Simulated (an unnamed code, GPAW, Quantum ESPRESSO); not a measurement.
# Simulated XPS, UPS and emission spectra of KBr, part 2 of 8

What would valence photoemission of KBr look like, and what sets its shape?

unnamed code, Quantum ESPRESSO 7.5 and GPAW 26.7.0; DFT, LDA, plane-wave PAW, default files, scalar-relativistic (the session's first sound run).

So far. Step 2 (The base run): At this level the gap is 4.03 eV on the path.

## (3) The same cell in Quantum ESPRESSO

This step: DFT, LDA, plane waves, ultrasoft GBRV pseudopotentials, scalar-relativistic (Quantum ESPRESSO 7.5).

The main run's cell is run in Quantum ESPRESSO, with other potentials, to see which digits hang on the program.

scf.in

```
&control
  calculation = 'scf'
  prefix = 'pes'
  outdir = './tmp'
  pseudo_dir = './pp'
  tprnfor = .true.
  tstress = .true.
/
&system
  ibrav = 0
  nat = 2
  ntyp = 2
  ecutwfc = 40.0
  ecutrho = 200.0
  occupations = 'smearing'
  nbnd = 16
  smearing = 'fd'
  degauss = 0.00147
/
&electrons
  conv_thr = 2e-09
  mixing_beta = 0.5
  electron_maxstep = 120
/
ATOMIC_SPECIES
Br 79.9040 br_lda_v1.4.uspp.F.UPF
K 39.0983 k_lda_v1.4.uspp.F.UPF
CELL_PARAMETERS angstrom
 0.000000000 3.300000000 3.300000000
 3.300000000 0.000000000 3.300000000
 3.300000000 3.300000000 0.000000000
ATOMIC_POSITIONS crystal
Br 0.500000000 0.500000000 0.500000000
K 0.000000000 0.000000000 0.000000000
K_POINTS automatic
8 8 8 0 0 0
```

Launch:

```bash
OMP_NUM_THREADS=1 mpirun -n 2 pw.x -nk 2 -in scf.in > scf.out
```

The log of the run:

```text
Program PWSCF v.7.5 starts

     This program is part of the open-source Quantum ESPRESSO suite
     for quantum simulation of materials; please cite
         "P. Giannozzi et al., J. Phys.:Condens. Matter 21 395502 (2009);
         "P. Giannozzi et al., J. Phys.:Condens. Matter 29 465901 (2017);
         "P. Giannozzi et al., J. Chem. Phys. 152 154105 (2020);
          URL
     in publications or presentations arising from this work. More details at

     Parallel version (MPI & OpenMP), running on       2 processor cores
     Number of MPI processes:                 2
     Threads/MPI process:                     1

     MPI processes distributed on     1 nodes
     46992 MiB available memory on the printing compute node when the environment starts

     Current dimensions of program PWSCF are:
     Max number of different atomic species (ntypx) = 10
     Max number of k-points (npk) =  40000
     Max angular momentum in pseudopotentials (lmaxx) =  4
     Message from routine setup:
     using ibrav=0 with symmetry is DISCOURAGED, use correct ibrav instead

     K-points division:     npool     =       2
     Subspace diagonalization in iterative solution of the eigenvalue problem:
     a serial algorithm will be used

     G-vector sticks info
     --------------------
     sticks:   dense  smooth     PW     G-vecs:    dense   smooth      PW
     Sum        1069     847    253                23289    16529    2733

     Using Slab Decomposition

     bravais-lattice index     =            0
     lattice parameter (alat)  =       8.8192  a.u.
     unit-cell volume          =     485.0298 (a.u.)^3
     number of atoms/cell      =            2
     number of atomic types    =            2
     number of electrons       =        16.00
     number of Kohn-Sham states=           16
     kinetic-energy cutoff     =      40.0000  Ry
     charge density cutoff     =     200.0000  Ry
     scf convergence threshold =      2.0E-09
     mixing beta               =       0.5000
     number of iterations used =            8  plain     mixing
     Exchange-correlation=  SLA  PZ   NOGX NOGC
                           (   1   1   0   0   0   0   0)

     celldm(1)=   8.819172  celldm(2)=   0.000000  celldm(3)=   0.000000
     celldm(4)=   0.000000  celldm(5)=   0.000000  celldm(6)=   0.000000

     crystal axes: (cart. coord. in units of alat)
               a(1) = (   0.000000   0.707107   0.707107 )
               a(2) = (   0.707107   0.000000   0.707107 )
               a(3) = (   0.707107   0.707107   0.000000 )

     reciprocal axes: (cart. coord. in units 2 pi/alat)
               b(1) = ( -0.707107  0.707107  0.707107 )
               b(2) = (  0.707107 -0.707107  0.707107 )
               b(3) = (  0.707107  0.707107 -0.707107 )

     PseudoPot. # 1 for Br read from file:
     ./pp/br_lda_v1.4.uspp.F.UPF
     Pseudo is Ultrasoft + core correction, Zval =  7.0
     Generated by new atomic code, or converted to UPF format
     Using radial grid of  879 points,  6 beta functions with:
                l(1) =   0
                l(2) =   0
                l(3) =   1
                l(4) =   1
                l(5) =   2
                l(6) =   2
     Q(r) pseudized with  8 coefficients,  rinner =    1.100   1.100   1.100
                                                       1.100   1.100

     PseudoPot. # 2 for K  read from file:
     ./pp/k_lda_v1.4.uspp.F.UPF
     Pseudo is Ultrasoft + core correction, Zval =  9.0
     Generated by new atomic code, or converted to UPF format
     Using radial grid of  841 points,  6 beta functions with:
                l(1) =   0
                l(2) =   0
                l(3) =   1
                l(4) =   1
                l(5) =   2
                l(6) =   2
     Q(r) pseudized with  6 coefficients,  rinner =    1.500   1.500   1.500
                                                       1.500   1.500

     atomic species   valence    mass     pseudopotential
     Br                7.00    79.90400     Br( 1.00)
     K                 9.00    39.09830     K ( 1.00)

     48 Sym. Ops., with inversion, found

   Cartesian axes

     site n.     atom                  positions (alat units)
         1        Br     tau(   1) = (   0.7071068   0.7071068   0.7071068  )
         2        K      tau(   2) = (   0.0000000   0.0000000   0.0000000  )

     number of k points=    29  Fermi-Dirac smearing, width (Ry)=  0.0015
                       cart. coord. in units 2pi/alat
        k(    1) = (   0.0000000   0.0000000   0.0000000), wk =   0.0039062
        k(    2) = (   0.0883883   0.0883883  -0.0883883), wk =   0.0312500
        k(    3) = (   0.1767767   0.1767767  -0.1767767), wk =   0.0312500
        k(    4) = (   0.2651650   0.2651650  -0.2651650), wk =   0.0312500
        k(    5) = (  -0.3535534  -0.3535534   0.3535534), wk =   0.0156250
        k(    6) = (   0.1767767   0.0000000   0.0000000), wk =   0.0234375
        k(    7) = (   0.2651650   0.0883883  -0.0883883), wk =   0.0937500
        k(    8) = (   0.3535534   0.1767767  -0.1767767), wk =   0.0937500
        k(    9) = (  -0.2651650  -0.4419417   0.4419417), wk =   0.0937500
        k(   10) = (  -0.1767767  -0.3535534   0.3535534), wk =   0.0937500
        k(   11) = (  -0.0883883  -0.2651650   0.2651650), wk =   0.0937500
        k(   12) = (   0.0000000  -0.1767767   0.1767767), wk =   0.0468750
        k(   13) = (   0.3535534   0.0000000   0.0000000), wk =   0.0234375
        k(   14) = (   0.4419417   0.0883883  -0.0883883), wk =   0.0937500
        k(   15) = (  -0.1767767  -0.5303301   0.5303301), wk =   0.0937500
        k(   16) = (  -0.0883883  -0.4419417   0.4419417), wk =   0.0937500
[...]
k(   22) = (   0.3535534   0.1767767   0.0000000), wk =   0.0937500
        k(   23) = (  -0.2651650  -0.4419417   0.6187184), wk =   0.1875000
        k(   24) = (  -0.1767767  -0.3535534   0.5303301), wk =   0.0937500
        k(   25) = (  -0.1767767  -0.5303301   0.7071068), wk =   0.0937500
        k(   26) = (  -0.0883883  -0.4419417   0.6187184), wk =   0.1875000
        k(   27) = (   0.0000000  -0.3535534   0.5303301), wk =   0.0937500
        k(   28) = (  -0.7071068   0.1767767  -0.0000000), wk =   0.0468750
        k(   29) = (  -0.7071068   0.3535534   0.0000000), wk =   0.0234375

     Dense  grid:    23289 G-vectors     FFT dimensions: (  40,  40,  40)

     Smooth grid:    16529 G-vectors     FFT dimensions: (  36,  36,  36)

[...]
Threshold (ethr) on eigenvalues was too large:
     Diagonalizing with lowered threshold

     Davidson diagonalization with overlap
     ethr =  5.63E-04,  avg # of iterations =  2.7

     total energy              =    -103.76143373 Ry
     estimated scf accuracy    <       0.08904115 Ry

     iteration #  2     ecut=    40.00 Ry     beta= 0.50
     Davidson diagonalization with overlap
     ethr =  5.57E-04,  avg # of iterations =  3.0

     total energy              =    -103.77683001 Ry
     estimated scf accuracy    <       0.00451528 Ry

     iteration #  3     ecut=    40.00 Ry     beta= 0.50
     Davidson diagonalization with overlap
     ethr =  2.82E-05,  avg # of iterations = 11.1

     total energy              =    -103.77742968 Ry
     estimated scf accuracy    <       0.00059345 Ry

     iteration #  4     ecut=    40.00 Ry     beta= 0.50
     Davidson diagonalization with overlap
     c_bands:  2 eigenvalues not converged
     ethr =  3.71E-06,  avg # of iterations =  6.3

     total energy              =    -103.77744638 Ry
     estimated scf accuracy    <       0.00004809 Ry

     iteration #  5     ecut=    40.00 Ry     beta= 0.50
     Davidson diagonalization with overlap
     ethr =  3.01E-07,  avg # of iterations =  2.7

     total energy              =    -103.77745010 Ry
     estimated scf accuracy    <       0.00000033 Ry

     iteration #  6     ecut=    40.00 Ry     beta= 0.50
     Davidson diagonalization with overlap
     ethr =  2.07E-09,  avg # of iterations =  4.9

     total energy              =    -103.77745086 Ry
     estimated scf accuracy    <       0.00000003 Ry

     iteration #  7     ecut=    40.00 Ry     beta= 0.50
     Davidson diagonalization with overlap
     ethr =  1.65E-10,  avg # of iterations =  3.8

     End of self-consistent calculation

          k = 0.0000 0.0000 0.0000 (  2085 PWs)   bands (ev):

   -26.6468 -11.5533 -10.3132 -10.3132 -10.3132   0.8106   0.8106   0.8106
     4.8390   8.1716   8.1716   8.1716   9.0472   9.0472  12.0056  16.0947

          k = 0.0884 0.0884-0.0884 (  2067 PWs)   bands (ev):

   -26.6458 -11.5784 -10.3139 -10.3139 -10.2775   0.5669   0.7551   0.7551
     5.2483   8.0549   8.3587   8.3587   9.2510   9.2510  12.5831  14.4160

          k = 0.1768 0.1768-0.1768 (  2066 PWs)   bands (ev):

   -26.6436 -11.6344 -10.3160 -10.3160 -10.1975   0.0901   0.6273   0.6273
     6.1297   8.0193   8.8804   8.8804   9.8138   9.8138  12.7537  13.6158

          k = 0.2652 0.2652-0.2652 (  2060 PWs)   bands (ev):

   -26.6414 -11.6850 -10.3178 -10.3178 -10.1226  -0.2957   0.5070   0.5070
     6.8330   8.4105   9.6478   9.6478  10.5084  10.5084  11.7576  12.4019

          k =-0.3536-0.3536 0.3536 (  2060 PWs)   bands (ev):

   -26.6405 -11.7046 -10.3187 -10.3187 -10.0925  -0.4384   0.4592   0.4592
     7.0541   8.7442  10.3432  10.3432  10.6372  10.6372  11.4365  11.8348

          k = 0.1768 0.0000 0.0000 (  2061 PWs)   bands (ev):

   -26.6455 -11.5799 -10.3185 -10.3185 -10.2668   0.4890   0.7555   0.7555
     5.3505   7.7550   8.5661   8.5661   9.1648   9.4503  12.7467  14.3450

          k = 0.2652 0.0884-0.0884 (  2058 PWs)   bands (ev):

   -26.6438 -11.6103 -10.3231 -10.3208 -10.2213   0.1648   0.6421   0.6673
     6.0351   7.5596   9.0080   9.0842   9.4855   9.9370  12.8526  13.5638

          k = 0.3536 0.1768-0.1768 (  2072 PWs)   bands (ev):

   -26.6416 -11.6490 -10.3257 -10.3239 -10.1658  -0.1611   0.4895   0.5482
     6.8193   7.8495   9.5508   9.7850  10.1239  10.3251  11.8686  12.5801

          k =-0.2652-0.4419 0.4419 (  2066 PWs)   bands (ev):

[...]
k =-0.1768-0.3536 0.3536 (  2068 PWs)   bands (ev):

[...]
k =-0.0884-0.2652 0.2652 (  2064 PWs)   bands (ev):

[...]
k = 0.0000-0.1768 0.1768 (  2067 PWs)   bands (ev):

[...]
k = 0.3536 0.0000 0.0000 (  2045 PWs)   bands (ev):

[...]
k = 0.4419 0.0884-0.0884 (  2068 PWs)   bands (ev):

[...]
k =-0.1768-0.5303 0.5303 (  2071 PWs)   bands (ev):

[...]
k =-0.0884-0.4419 0.4419 (  2074 PWs)   bands (ev):

[...]
k = 0.0000-0.3536 0.3536 (  2085 PWs)   bands (ev):

[...]
k = 0.5303-0.0000 0.0000 (  2072 PWs)   bands (ev):

[...]
k =-0.0884-0.6187 0.6187 (  2078 PWs)   bands (ev):

[...]
k = 0.0000-0.5303 0.5303 (  2085 PWs)   bands (ev):

[...]
k =-0.7071 0.0000 0.0000 (  2068 PWs)   bands (ev):

[...]
k = 0.3536 0.1768 0.0000 (  2056 PWs)   bands (ev):

[...]
k =-0.2652-0.4419 0.6187 (  2072 PWs)   bands (ev):

[...]
k =-0.1768-0.3536 0.5303 (  2062 PWs)   bands (ev):

[...]
k =-0.1768-0.5303 0.7071 (  2067 PWs)   bands (ev):

[...]
k =-0.0884-0.4419 0.6187 (  2078 PWs)   bands (ev):

   -26.6390 -11.5552 -10.3794 -10.3571 -10.2332   0.0096   0.2397   0.4005
     7.3574   8.3506   8.8738   9.8140  10.8033  11.0799  11.8157  12.1955

          k = 0.0000-0.3536 0.5303 (  2074 PWs)   bands (ev):

   -26.6392 -11.5856 -10.3750 -10.3447 -10.2027  -0.0508   0.2445   0.4026
     7.8077   7.9891   8.9879   9.8346  10.6120  11.2497  11.6538  12.1583

          k =-0.7071 0.1768-0.0000 (  2082 PWs)   bands (ev):

   -26.6387 -11.4984 -10.4039 -10.3609 -10.2895   0.0205   0.3744   0.4077
     6.8065   8.1368   9.2341   9.9803  10.3546  11.3976  11.6850  12.7496

          k =-0.7071 0.3536 0.0000 (  2120 PWs)   bands (ev):

   -26.6387 -11.5385 -10.3831 -10.3831 -10.2312   0.1932   0.1932   0.2429
     7.9111   7.9111   8.7708   9.5347  11.2765  11.4095  11.6187  12.2346

     the Fermi energy is     2.8130 ev

!    total energy              =    -103.77745087 Ry
     estimated scf accuracy    <          9.2E-10 Ry
     smearing contrib. (-TS)   =       0.00000000 Ry
     internal energy E=F+TS    =    -103.77745087 Ry

     The total energy is F=E-TS. E is the sum of the following terms:
     one-electron contribution =     -29.56197288 Ry
     hartree contribution      =      19.34570405 Ry
     xc contribution           =     -34.76330686 Ry
     ewald contribution        =     -58.79787519 Ry

     convergence has been achieved in   7 iterations

     Forces acting on atoms (cartesian axes, Ry/au):

     atom    1 type  1   force =     0.00000000   -0.00000000    0.00000000
     atom    2 type  2   force =    -0.00000000   -0.00000000    0.00000000

     Total force =     0.000000     Total SCF correction =     0.000000

     Computing stress (Cartesian axis) and pressure

          total   stress  (Ry/bohr**3)                   (kbar)     P=      -22.47
  -0.00015273   0.00000000  -0.00000000          -22.47        0.00       -0.00
   0.00000000  -0.00015273  -0.00000000            0.00      -22.47       -0.00
  -0.00000000  -0.00000000  -0.00015273           -0.00       -0.00      -22.47

     XML data file, charge density, pseudopotentials, collected wavefunctions

     Called by init_run:

     Called by electrons:

     Called by c_bands:

     Called by *egterg:

     Called by h_psi:

     General routines

     Parallel routines

=------------------------------------------------------------------------------=
   JOB DONE.
=------------------------------------------------------------------------------=
```

Numbers from this step:

```yaml
free_energy: -1411.9641 eV
fermi_energy: 2.813 eV
pressure: -2.247 GPa
gap_on_the_k_mesh: 4.028 eV
```

At this level the gap is 4.03 eV on the k-mesh of the self-consistent run, which can miss the band edges.

[end of part 2 of 8]

[Logs are printed without paths, hosts, clocks, repeated set-up lines and the standing remarks that a program may print on its own settings, such as how far it seeks lower states.]

[Hosts, paths, dates, database ids (printed as entryN), source tags and the programs' standing remarks are cut or masked in the printed files.]

[Maps of the electrostatic potential energy from the unnamed code leave out the sawtooth potential of an applied field or a dipole correction, so their vacuum need not be flat; work functions include it.]

[Peak lists hold at most the 14 tallest peaks of each spectrum; further lines can be left out.]
